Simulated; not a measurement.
# Photoemission of amorphous Si3N4, part 5 of 8

Wanted: XPS lines and valence band of amorphous Si3N4, from a random start taken through short hot and cool dynamics.

DFT, PBEsol, plane-wave PAW, scalar-relativistic; PAW set soft_1.

So far. Step 5 (Dynamics at 300 K): Beyond half the shortest lattice vector, 3.9 Å, g(r) counts periodic images.

## (6) Relaxing the atoms

The quenched cell is relaxed to a local minimum.

The input, input.yaml:

```yaml
crystal:
  lattice:
    - [7.8404173681, 0.0, 0.0]
    - [0.0, 7.8404173681, 0.0]
    - [0.0, 0.0, 7.8404173681]
  atoms:
    - { symbol: Si, position: [0.6170849127, 1.0774033361, 0.8915910252] }
    - { symbol: Si, position: [0.1438575347, 0.8920055306, 0.8792613182] }
    - { symbol: Si, position: [0.3978353345, 0.8312414084, 0.6635469161] }
    - { symbol: Si, position: [0.4414615501, 0.3496406468, 0.05329575] }
    - { symbol: Si, position: [0.3984966708, 0.5560670542, 0.8243485535] }
    - { symbol: Si, position: [0.50717079, 0.7531452387, 0.114036848] }
    - { symbol: Si, position: [0.1146408854, 0.7022331496, 0.1627346219] }
    - { symbol: Si, position: [0.9065908321, 1.0307137367, 0.7082543845] }
    - { symbol: Si, position: [0.4188529149, -0.1088102598, 0.3914037642] }
    - { symbol: Si, position: [0.1465275173, 1.3898220944, 0.3333839882] }
    - { symbol: Si, position: [0.7555273518, 1.2483867809, 0.2665820037] }
    - { symbol: Si, position: [0.4059180692, 0.21406385, 0.4027568906] }
    - { symbol: Si, position: [0.9953986244, 0.4596311235, 1.0118071664] }
    - { symbol: Si, position: [0.2027230429, 0.2539563919, -0.2715915005] }
    - { symbol: Si, position: [0.6130518063, 0.5539452671, 0.4663942518] }
    - { symbol: Si, position: [0.8444402512, 0.4248846619, 0.7384791413] }
    - { symbol: Si, position: [0.8096243961, 0.7477749794, -0.0091211139] }
    - { symbol: Si, position: [0.9231443995, 0.6997766791, 0.4116189108] }
    - { symbol: "N", position: [0.7801058277, 1.1938988398, 0.7610360252] }
    - { symbol: "N", position: [-0.1694348901, 1.0601934657, 0.3641342019] }
    - { symbol: "N", position: [0.4828530465, 0.0160774853, 0.7251385448] }
    - { symbol: "N", position: [0.2732200528, 0.7324781513, 0.810526609] }
    - { symbol: "N", position: [0.2328010162, 1.2920354046, 0.513486334] }
    - { symbol: "N", position: [0.1673450907, 0.9189889534, 0.0943620136] }
    - { symbol: "N", position: [0.1312181036, 0.6143136156, 0.3732217095] }
    - { symbol: "N", position: [0.3293570138, 0.860067818, 0.1811435771] }
    - { symbol: "N", position: [0.5955621383, 0.3397556251, 0.399571186] }
    - { symbol: "N", position: [0.6131734404, 1.2177932755, 1.070968831] }
    - { symbol: "N", position: [0.9303455571, 0.8514363062, -0.1586753374] }
    - { symbol: "N", position: [0.7989959585, 0.5270898458, -0.0723723959] }
    - { symbol: "N", position: [0.6328774932, 0.8773545407, -0.0062598996] }
    - { symbol: "N", position: [0.5727042649, 0.7235530612, 0.332522707] }
    - { symbol: "N", position: [-0.0985325925, 0.7316497717, 0.1927278903] }
    - { symbol: "N", position: [-0.1262523487, 0.9562473837, 0.4833992773] }
    - { symbol: "N", position: [0.4616641272, 0.5651997065, 0.0369136418] }
    - { symbol: "N", position: [0.127353779, 1.0516616533, 0.7284125912] }
    - { symbol: "N", position: [0.3062605714, 0.3130558619, 0.2127528692] }
    - { symbol: "N", position: [0.5103839664, 0.6221999288, 0.6465204725] }
    - { symbol: "N", position: [0.063975544, 0.3915135366, -0.1871462376] }
    - { symbol: "N", position: [0.9493713827, 0.3299531477, 0.2058464147] }
    - { symbol: "N", position: [0.3646783851, 0.3412620023, -0.1482500763] }
    - { symbol: "N", position: [0.8275512849, 0.5421220605, 0.5433727902] }
kpoints:
  mp_grid: { grid: [2, 2, 2] }
scf:
  occupations: { method: fermi_dirac, width: 0.03 }
  n_extra_bands: 29
hamiltonian:
  xc: pbesol
  pseudopotentials: { kind: paw, paw: { folder: soft_1 }, xc_functional: pbe }
output:
  forces: true
relax:
  f_tol: 0.05
  max_steps: 60
```

On the command line:

```
> dft run input.yaml --threads 8 --pin off --max-ram 23552MiB --backend cpu --events-out ev --progress --plain --runs-dir out
```

Numbers of over 12 decimals in the logs are rounded to 6 here.

The program printed:

```text
[...]
Crystal: 42 atoms, lattice volume = 481.967 Å³
Basis set: ecut = 420 eV, 9435 PW (Γ), exchange–correlation on 108×108×108 points (8 copies of the dense FFT grid, shifted against one another)
Bands: 125, of which v1, the nominal top of the filled ones, is band 96 counted from 1 (95 counted from 0)
Symmetry: 1 space group operations
[...]
k-points: 8
[...]
SCF iter   1: F=—  HF=-20325.984244 eV  |F-HF|=—  |Δ(HF+E_count)|=         —  Δρ=1.36e-1  dr2=1.03e2  ethr=3.10e-3  ⟨swp⟩=7.0  Hψ=5053  notcnv=0  defer=119
[...]
SCF iter   8: F=-20294.121340 eV  HF=-20294.121345 eV  |F-HF|=5.12e-6  |Δ(HF+E_count)|=   6.78e-5  Δρ=5.44e-5  dr2=2.04e-5  ethr=3.26e-8  ⟨swp⟩=4.0  Hψ=3314  notcnv=0
SCF 1 converged in 8 iterations: F = -20294.121340 eV  dr2 = 2.04e-5
[...]
relax step   1: F+E_penalty+E_count = -20294.12133994 eV  Δ(F+E_penalty+E_count) = +0.000e0 eV  max|allowed force component| = 3.384e0 eV/Å  Δτ_max = 0.0000 Å  (8 SCF iters, dr2 threshold 6.25e-5 eV, accepted)
[...]
SCF iter   6: F=-20295.213410 eV  HF=-20295.213412 eV  |F-HF|=1.31e-6  |Δ(HF+E_count)|=   2.24e-5  Δρ=7.51e-5  dr2=3.11e-5  ethr=5.21e-8  ⟨swp⟩=3.0  Hψ=3850  notcnv=0
SCF 2 converged in 6 iterations: F = -20295.213410 eV  dr2 = 3.11e-5
[...]
relax step   2: F+E_penalty+E_count = -20295.21341031 eV  Δ(F+E_penalty+E_count) = -1.092e0 eV  max|allowed force component| = 1.756e0 eV/Å  Δτ_max = 0.0964 Å  (6 SCF iters, dr2 threshold 1.00e-4 eV, accepted)
SCF iter   1: F=—  HF=-20296.025577 eV  |F-HF|=—  |Δ(HF+E_count)|=         —  Δρ=1.22e-2  dr2=5.08e-1  ethr=2.31e-3  ⟨swp⟩=3.9  Hψ=2410  notcnv=0  defer=186
[...]
SCF iter   6: F=-20295.859522 eV  HF=-20295.859526 eV  |F-HF|=3.70e-6  |Δ(HF+E_count)|=   2.17e-5  Δρ=8.12e-5  dr2=3.47e-5  ethr=5.21e-8  ⟨swp⟩=3.0  Hψ=3815  notcnv=0
SCF 3 converged in 6 iterations: F = -20295.859522 eV  dr2 = 3.47e-5
[...]
relax step   3: F+E_penalty+E_count = -20295.85952219 eV  Δ(F+E_penalty+E_count) = -6.461e-1 eV  max|allowed force component| = 4.669e-1 eV/Å  Δτ_max = 0.0865 Å  (6 SCF iters, dr2 threshold 1.00e-4 eV, accepted)
[... from here on, the SCF cycles and remarks between the steps are left out ...]
relax step   4: F+E_penalty+E_count = -20295.38907304 eV  Δ(F+E_penalty+E_count) = +4.704e-1 eV  max|allowed force component| = 1.560e0 eV/Å  Δτ_max = 0.2000 Å  (8 SCF iters, dr2 threshold 1.54e-5 eV, rejected (line search))
relax step   5: F+E_penalty+E_count = -20295.92382055 eV  Δ(F+E_penalty+E_count) = -6.430e-2 eV  max|allowed force component| = 1.160e-1 eV/Å  Δτ_max = 0.0570 Å  (10 SCF iters, accepted)
relax step   6: F+E_penalty+E_count = -20295.91766783 eV  Δ(F+E_penalty+E_count) = +6.153e-3 eV  max|allowed force component| = 3.588e-1 eV/Å  Δτ_max = 0.1000 Å  (9 SCF iters, rejected (line search))
relax step   7: F+E_penalty+E_count = -20295.93484971 eV  Δ(F+E_penalty+E_count) = -1.103e-2 eV  max|allowed force component| = 8.581e-2 eV/Å  Δτ_max = 0.0486 Å  (8 SCF iters, accepted)
relax step   8: F+E_penalty+E_count = -20295.94425665 eV  Δ(F+E_penalty+E_count) = -9.407e-3 eV  max|allowed force component| = 1.819e-1 eV/Å  Δτ_max = 0.0500 Å  (8 SCF iters, accepted)
relax step   9: F+E_penalty+E_count = -20295.95421198 eV  Δ(F+E_penalty+E_count) = -9.955e-3 eV  max|allowed force component| = 3.004e-1 eV/Å  Δτ_max = 0.0732 Å  (6 SCF iters, dr2 threshold 1.81e-5 eV, accepted)
relax step  10: F+E_penalty+E_count = -20295.96123897 eV  Δ(F+E_penalty+E_count) = -7.027e-3 eV  max|allowed force component| = 6.637e-1 eV/Å  Δτ_max = 0.1092 Å  (6 SCF iters, dr2 threshold 9.03e-5 eV, accepted)
relax step  11: F+E_penalty+E_count = -20295.54308559 eV  Δ(F+E_penalty+E_count) = +4.182e-1 eV  max|allowed force component| = 1.155e0 eV/Å  Δτ_max = 0.1688 Å  (7 SCF iters, dr2 threshold 1.00e-4 eV, rejected (line search))
relax step  12: F+E_penalty+E_count = -20295.94331326 eV  Δ(F+E_penalty+E_count) = +1.793e-2 eV  max|allowed force component| = 6.959e-1 eV/Å  Δτ_max = 0.0834 Å  (11 SCF iters, rejected (line search))
relax step  13: F+E_penalty+E_count = -20296.01867483 eV  Δ(F+E_penalty+E_count) = -5.744e-2 eV  max|allowed force component| = 3.381e-1 eV/Å  Δτ_max = 0.0417 Å  (9 SCF iters, accepted)
relax step  14: F+E_penalty+E_count = -20296.02129971 eV  Δ(F+E_penalty+E_count) = -2.625e-3 eV  max|allowed force component| = 1.611e-1 eV/Å  Δτ_max = 0.0844 Å  (6 SCF iters, dr2 threshold 2.97e-5 eV, accepted)
relax step  15: F+E_penalty+E_count = -20296.03038793 eV  Δ(F+E_penalty+E_count) = -9.088e-3 eV  max|allowed force component| = 1.194e-1 eV/Å  Δτ_max = 0.0402 Å  (6 SCF iters, dr2 threshold 5.89e-6 eV, accepted)
relax step  16: F+E_penalty+E_count = -20296.03188933 eV  Δ(F+E_penalty+E_count) = -1.501e-3 eV  max|allowed force component| = 8.391e-2 eV/Å  Δτ_max = 0.0272 Å  (6 SCF iters, dr2 threshold 3.24e-6 eV, accepted)
relax step  17: F+E_penalty+E_count = -20296.03104025 eV  Δ(F+E_penalty+E_count) = +8.491e-4 eV  max|allowed force component| = 7.638e-2 eV/Å  Δτ_max = 0.0223 Å  (6 SCF iters, dr2 threshold 3.48e-6 eV, rejected (line search))
SCF iter   1: F=—  HF=-20296.034809 eV  |F-HF|=—  |Δ(HF+E_count)|=         —  Δρ=1.44e-3  dr2=6.71e-3  ethr=3.74e-5  ⟨swp⟩=3.0  Hψ=2072  notcnv=0  defer=185
[...]
SCF iter   7: F=-20296.033180 eV  HF=-20296.033180 eV  |F-HF|=5.53e-9  |Δ(HF+E_count)|=   1.55e-7  Δρ=3.20e-6  dr2=5.02e-8  ethr=5.21e-11  ⟨swp⟩=4.1  Hψ=3327  notcnv=0
SCF 18 converged in 7 iterations: F = -20296.033180 eV  dr2 = 5.02e-8
relax step  18: F+E_penalty+E_count = -20296.03318028 eV  Δ(F+E_penalty+E_count) = -1.291e-3 eV  max|allowed force component| = 1.369e-2 eV/Å  Δτ_max = 0.0106 Å  (7 SCF iters, accepted)
SCF converged after 7 iterations
Free energy (F): -20296.033180 eV
[...]
Internal energy: -20296.033073 eV  (E = F + TS)
E sigma→0 (E₀):  -20296.033126 eV
Entropy (-TS):   -0.000108 eV (-0.003 meV/atom)
Fermi energy:    7.546484 eV
[...]
--- Forces (eV/Å), atoms counted from 1 ---
  atom   1  Si     0.00337254     0.00318798     0.00310567
  atom   2  Si     0.00171188    -0.00571732    -0.00143531
  atom   3  Si    -0.00294594    -0.01033184    -0.00156947
  atom   4  Si     0.00028387    -0.00340752    -0.00759113
  atom   5  Si     0.00123915    -0.00228787    -0.00066501
  atom   6  Si     0.00438425     0.00490252    -0.00430737
  atom   7  Si     0.00695734    -0.00363211     0.00143837
  atom   8  Si    -0.00290892     0.00298067     0.00083674
  atom   9  Si     0.00140679    -0.00444545    -0.00052275
  atom  10  Si    -0.00088050     0.00024439    -0.00019853
  atom  11  Si    -0.00307266    -0.00101351    -0.00153271
  atom  12  Si     0.00280507     0.00392412     0.00014245
  atom  13  Si    -0.00296075    -0.00194254     0.00100300
  atom  14  Si     0.00141697     0.00692786    -0.00193425
  atom  15  Si     0.00702937    -0.00527529     0.00181426
  atom  16  Si    -0.00344025     0.00100097    -0.00523636
  atom  17  Si    -0.00855507     0.00141382     0.00155730
  atom  18  Si    -0.00111218    -0.00848555     0.00557130
  atom  19  N      0.00254013    -0.00086065     0.00013647
  atom  20  N      0.00161766    -0.00076700     0.00450075
  atom  21  N      0.00548930     0.00071533    -0.00642514
  atom  22  N     -0.00138816     0.00187395    -0.00385772
  atom  23  N     -0.00644042    -0.00196811     0.01368664
  atom  24  N      0.00503753     0.00257487    -0.00401187
  atom  25  N      0.00031507     0.00297042     0.00194471
  atom  26  N     -0.00409347     0.00137797     0.00461313
  atom  27  N     -0.00371175    -0.00020221    -0.00051598
  atom  28  N     -0.00267329     0.00416761     0.00335646
  atom  29  N     -0.00059826     0.00075536    -0.00372763
  atom  30  N     -0.00914573     0.00896358     0.00851351
  atom  31  N      0.00142053    -0.00677058     0.00422619
  atom  32  N     -0.00088694     0.00622904    -0.00715737
  atom  33  N     -0.01115923     0.00501314     0.00015206
  atom  34  N      0.00287833    -0.00676065     0.00359302
  atom  35  N     -0.00126450    -0.00384706     0.00043511
  atom  36  N      0.00902828     0.01079521     0.00247680
  atom  37  N      0.00149587    -0.00112793    -0.00194522
  atom  38  N      0.00270230     0.00116973     0.00268468
  atom  39  N      0.00922373    -0.00410003    -0.00239133
  atom  40  N     -0.00055569     0.00228734     0.00182498
  atom  41  N     -0.00654410    -0.00293525    -0.00648195
  atom  42  N      0.00214547     0.00238766    -0.00607445
  max |Σ_I F_I| component: 1.64e-4 eV/Å
--- Relaxed structure (18 steps of the walk, 13 accepted, 0 SCFs on fresh bases) ---
  F+E_penalty+E_count = -20296.03318028 eV   max|allowed force component| = 1.369e-2 eV/Å
  atoms:
    - { symbol: Si, position: [0.619292, 1.078945, 0.891540] }
    - { symbol: Si, position: [0.143363, 0.888351, 0.882965] }
    - { symbol: Si, position: [0.411268, 0.840050, 0.666540] }
    - { symbol: Si, position: [0.441985, 0.351992, 0.058694] }
    - { symbol: Si, position: [0.398796, 0.567237, 0.828241] }
    - { symbol: Si, position: [0.510859, 0.761431, 0.131296] }
    - { symbol: Si, position: [0.102633, 0.674485, 0.153920] }
    - { symbol: Si, position: [0.918351, 1.029793, 0.708666] }
    - { symbol: Si, position: [0.414821, -0.084829, 0.389513] }
    - { symbol: Si, position: [0.136339, 1.384277, 0.332890] }
    - { symbol: Si, position: [0.745262, 1.241848, 0.263771] }
    - { symbol: Si, position: [0.410305, 0.222694, 0.390765] }
    - { symbol: Si, position: [0.988755, 0.440473, 1.012681] }
    - { symbol: Si, position: [0.218632, 0.260479, -0.271865] }
    - { symbol: Si, position: [0.611421, 0.565877, 0.476904] }
    - { symbol: Si, position: [0.850090, 0.415614, 0.732397] }
    - { symbol: Si, position: [0.804595, 0.738337, -0.021887] }
    - { symbol: Si, position: [0.922952, 0.693435, 0.404404] }
    - { symbol: N, position: [0.781072, 1.191880, 0.760310] }
    - { symbol: N, position: [-0.184093, 1.044361, 0.362963] }
    - { symbol: N, position: [0.476343, 0.030932, 0.738683] }
    - { symbol: N, position: [0.262798, 0.735527, 0.792679] }
    - { symbol: N, position: [0.233629, 1.292704, 0.511786] }
    - { symbol: N, position: [0.176791, 0.879227, 0.104265] }
    - { symbol: N, position: [0.131965, 0.609351, 0.364149] }
    - { symbol: N, position: [0.340134, 0.889759, 0.180386] }
    - { symbol: N, position: [0.593750, 0.356010, 0.392775] }
    - { symbol: N, position: [0.614527, 1.211185, 1.081079] }
    - { symbol: N, position: [0.929280, 0.851908, -0.159319] }
    - { symbol: N, position: [0.799979, 0.524764, -0.080111] }
    - { symbol: N, position: [0.635321, 0.870475, -0.00952083] }
    - { symbol: N, position: [0.572446, 0.744121, 0.344205] }
    - { symbol: N, position: [-0.115011, 0.716999, 0.187073] }
    - { symbol: N, position: [-0.120774, 0.955116, 0.477355] }
    - { symbol: N, position: [0.459065, 0.572078, 0.043171] }
    - { symbol: N, position: [0.133141, 1.061867, 0.749466] }
    - { symbol: N, position: [0.297150, 0.296845, 0.208599] }
    - { symbol: N, position: [0.519418, 0.634973, 0.660026] }
    - { symbol: N, position: [0.056441, 0.388536, -0.195157] }
    - { symbol: N, position: [0.946097, 0.325079, 0.211759] }
    - { symbol: N, position: [0.382098, 0.347067, -0.155903] }
    - { symbol: N, position: [0.828641, 0.544532, 0.539983] }
```

Wall time 1.9 min (8 threads of Arm Neoverse N1, shared host); peak memory 2.4 GiB.

The steps of the relaxation:

| step | energy less that of the first step (eV) | largest force component (eV/Å) |
| --- | --- | --- |
| 1 | 0.0000 | 3.3836 |
| 2 | -1.0921 | 1.7556 |
| 3 | -1.7382 | 0.4669 |
| 4 | -1.2677 | 1.5603 |
| 5 | -1.8025 | 0.1160 |
| 6 | -1.7963 | 0.3588 |
| 7 | -1.8135 | 0.0858 |
| 8 | -1.8229 | 0.1819 |
| 9 | -1.8329 | 0.3004 |
| 10 | -1.8399 | 0.6637 |
| 11 | -1.4217 | 1.1554 |
| 12 | -1.8220 | 0.6959 |
| 13 | -1.8973 | 0.3381 |
| 14 | -1.9000 | 0.1611 |
| 15 | -1.9090 | 0.1194 |
| 16 | -1.9105 | 0.0839 |
| 17 | -1.9097 | 0.0764 |
| 18 | -1.9118 | 0.0137 |

Relaxation steps 4, 6, 11, 12, 17 were tried and not accepted.

The atoms that moved most (Å):

| atom | dx | dy | dz | length |
| --- | --- | --- | --- | --- |
| N24 | 0.074 | -0.312 | 0.078 | 0.330 |
| N26 | 0.084 | 0.233 | -0.006 | 0.248 |
| Si7 | -0.094 | -0.218 | -0.069 | 0.247 |
| Si9 | -0.032 | 0.188 | -0.015 | 0.191 |
| N36 | 0.045 | 0.080 | 0.165 | 0.189 |
| N32 | -0.002 | 0.161 | 0.092 | 0.185 |
| N33 | -0.129 | -0.115 | -0.044 | 0.178 |
| N20 | -0.115 | -0.124 | -0.009 | 0.169 |

This step gave:

* free energy: -20296.0332 eV
* energy at zero smearing: -20296.0331 eV
* Fermi energy: 7.546 eV
* gap by band count: 0.4803 eV

The relaxation ends 46 meV an atom lower, with a largest force component of 0.014 eV/Å.

(Continued in part 6 of 8.)

[Logs are printed without paths, hosts, clocks, repeated set-up lines and the standing remarks that a program may print on its own settings, such as how far it seeks lower states.]

[Hosts, paths, dates, database ids (printed as entryN), source tags and the programs' standing remarks are cut or masked in the printed files.]

[Maps of the electrostatic potential energy from the program leave out the sawtooth potential of an applied field or a dipole correction, so their vacuum need not be flat; work functions include it.]
